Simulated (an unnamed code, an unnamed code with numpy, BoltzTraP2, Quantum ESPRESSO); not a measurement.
## HfO2 (invented, CdI2 type): Seebeck coefficient, 900 K against p-type doping, fitted and tested on a withheld row

System: HfO2 (invented, CdI2 type), 1 Hf and 2 O in the cell, space group P-3m1. Cell as run: a = 3.207, b = 3.207, c = 5.057 Å, angles 90.0, 90.0, 120.0°, 3 atoms.

Method: DFT PBEsol, scalar-relativistic, plane waves, PseudoDojo norm-conserving pseudopotentials (Quantum ESPRESSO 7.5 and the unnamed code). Semilocal functionals usually give gaps that are too small, and light masses that are too light along with them. Spin–orbit coupling is left out, which can shift and split bands of the heavier elements. The structure was built on a prototype and is not known to exist; its stability against other structures was not tested.

Boltzmann transport in rigid bands with a constant relaxation time, without phonon drag. Mean of the diagonal.

Computed values, one withheld:

| p-type doping (cm⁻³) | Seebeck coefficient, 900 K (μV/K) |
| --- | --- |
| 1.000e17 | 1097.6 |
| 1.000e18 | 899.2 |
| 3.000e18 | 804.5 |
| 1.000e19 | 700.8 |
| 3.000e19 | 606.1 |
| 1.000e20 | 502.4 |
| 3.000e20 | 407.7 |
| 1.000e21 | ? |

**Question.** Choose a law, fit it, and give the withheld Seebeck coefficient, 900 K (p-type doping = 1.000e21 cm⁻³).

**Law.** For a non-degenerate semiconductor the Seebeck coefficient moves by (k/e) ln 10 = 198 μV/K for each decade of carriers, a straight line in log10 n. Only rows with |S| over 200 μV/K (a picked bound, near the onset of degeneracy) and past any maximum of |S| are used. In symbols, S = c0 + c1 log10 n, with Seebeck coefficient, 900 K in μV/K.

**Fit.** Least squares on 7 rows: the means are 18.9187 for log10 n and 716.9 for the value; the sums about the means are Sxx = 8.63634 and Sxy = -1713.55. So c1 = Sxy/Sxx = -198.412 and c0 = 716.9 − c1 × 18.9187 = 4470.6.

| p-type doping (cm⁻³) | log10 n | computed | fit | computed − fit |
| --- | --- | --- | --- | --- |
| 1.000e17 | 17 | 1097.6 | 1097.60 | 0.00 |
| 1.000e18 | 18 | 899.2 | 899.18 | 0.02 |
| 3.000e18 | 18.477 | 804.5 | 804.54 | -0.04 |
| 1.000e19 | 19 | 700.8 | 700.77 | 0.03 |
| 3.000e19 | 19.477 | 606.1 | 606.13 | -0.03 |
| 1.000e20 | 20 | 502.4 | 502.36 | 0.04 |
| 3.000e20 | 20.477 | 407.7 | 407.72 | -0.02 |

The slope is -198 μV/K a decade, 100 % of the non-degenerate 198.

**Prediction.** At p-type doping = 1.000e21 cm⁻³, log10 n = 21, so the law predicts 303.95 μV/K. The computed value is 303.9 μV/K, within one unit of its last digit of the prediction. The row lies beyond the fitted rows, so this is an extrapolation. The miss is of the size of the rounding of the printed values.

Wall times in the study that this comes from, which may hold more runs than are used here (unnamed code, PBEsol, HfO2, 3 atoms, cutoff 1142.9 eV), all on 4 threads of Arm Neoverse V2, shared host:

| run | k-mesh | dense mesh | runs | wall time |
| --- | --- | --- | --- | --- |
| SCF | 6×6×4 | – | 1 | 0.86 s |
| relaxation of atoms | 9×9×4 | – | 1 | 3 s |
| SCF, dense-mesh levels and bands, from a saved state | 9×9×4 | 18×18×10 | 1 | 11 s |
| SCF and states at listed k-points, from a saved state | 9×9×4 | – | 3 | 1.9 to 5.9 s each |

[Hosts, paths, dates, database ids (printed as entryN), source tags and the programs' standing remarks are cut or masked in the printed files.]
